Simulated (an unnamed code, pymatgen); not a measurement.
## Powder indexing, worked

The list is the powder pattern of one crystalline phase, taken with Cu Kα1 X-rays, λ = 1.54056 Å. It contains Ba, Co and Ti. Its calculated density is 6.93 g/cm³.

Simulated with pymatgen: kinematic powder X-ray diffraction, neutral independent atoms without anomalous dispersion, Lorentz-polarisation factor of an unpolarised beam without monochromator; no thermal factor. Listed are lines of intensity 1 or more between 0° and 85°.

2θ in degrees (relative intensity): 18.390 (18), 25.951 (28), 31.853 (34), 36.779 (98), 41.420 (9.2), 45.564 (12), 45.878 (100), 52.994 (32), 56.576 (3.7), 57.292 (2.4), 59.930 (2.6), 60.620 (2.5), 63.173 (9.2), 63.843 (1.2), 70.044 (5.2), 72.422 (3.1), 72.657 (47), 73.050 (3.0), 78.241 (10), 79.464 (4.3), 81.215 (1.3), 81.822 (3.4), 84.090 (2.1), 84.693 (1.0)

Find the lattice, the cell and the symmetry.

A cell with tetragonal axes accounts for every line: 1/d² = (h² + k²)/a² + l²/c². Least squares over the listed lines gives 1/a² = 0.041935 and 1/c² = 0.043038 Å⁻².

```
2θ (°)  1/d² obs  hkl  1/d² calc
18.390   0.04304  001    0.04304
25.951   0.08497  101    0.08497
31.853   0.12691  111    0.12691
36.779   0.16774  200    0.16774
41.420   0.21078  201    0.21078
45.564   0.25272  211    0.25271
45.878   0.25602  112    0.25602
52.994   0.33548  220    0.33548
56.576   0.37852  221    0.37852
57.292   0.38734  003    0.38734
59.930   0.42046  301    0.42045
60.620   0.42927  103    0.42928
63.173   0.46239  311    0.46239
63.843   0.47121  113    0.47121
70.044   0.55509  203    0.55508
72.422   0.58820  321    0.58819
72.657   0.59150  312    0.59150
73.050   0.59702  213    0.59702
```

(The table shows the first 18 lines; the rest index alike.) Cell: a = 4.8833 Å, c = 4.8203 Å; volume 114.9 Å³.

In the true structure no condition holds for general hkl: the lattice is primitive. The space group sets no further condition on zones or rows. Absences alone leave P4, P-4, P4/m, P422, P4mm, P-42m, P-4m2 and P4/mmm; intensities must choose among them. The listed lines don't settle it: they also obey conditions that the true group lacks (for one, hk0: h+k=2n), since the lines that break them are weak, overlapped or out of range. Groups such as P4/n, P4/nmm, P42_12 and P-42_1m, each with conditions of its own, can't be excluded from this list.

The cell's mass is ρV/1.6605 = 480 u, which 1 × BaTiCo5 (479.86 u each) matches.

The structure behind the pattern is BaTiCo₅ in P4/mmm (no. 123):

| site | atom | x | y | z |
| --- | --- | --- | --- | --- |
| 1c | Ba | 1/2 | 1/2 | 0 |
| 1a | Co | 0 | 0 | 0 |
| 4i | Co | 1/2 | 0 | 0.7365 |
| 1b | Ti | 0 | 0 | 1/2 |

A made-up structure: cell and coordinates come from a PBE relaxation of a made-up starting structure.

What the underlying runs cost (BaTiCo5), all on 4 threads of Arm Neoverse V1, shared host:

| program | run | level | atoms | k-mesh | cutoff | wall time |
| --- | --- | --- | --- | --- | --- | --- |
| pymatgen | X-ray powder pattern | – | – | – | – | 1.4 s |
| unnamed code | cell relaxation | PBE, spin-polarised | 7 | 7×7×4 | 420 eV | 4.9 min |

[Logs are printed without paths, hosts, clocks, repeated set-up lines and the standing remarks that a program may print on its own settings, such as how far it seeks lower states.]

[A formula made up here can match a known compound.]
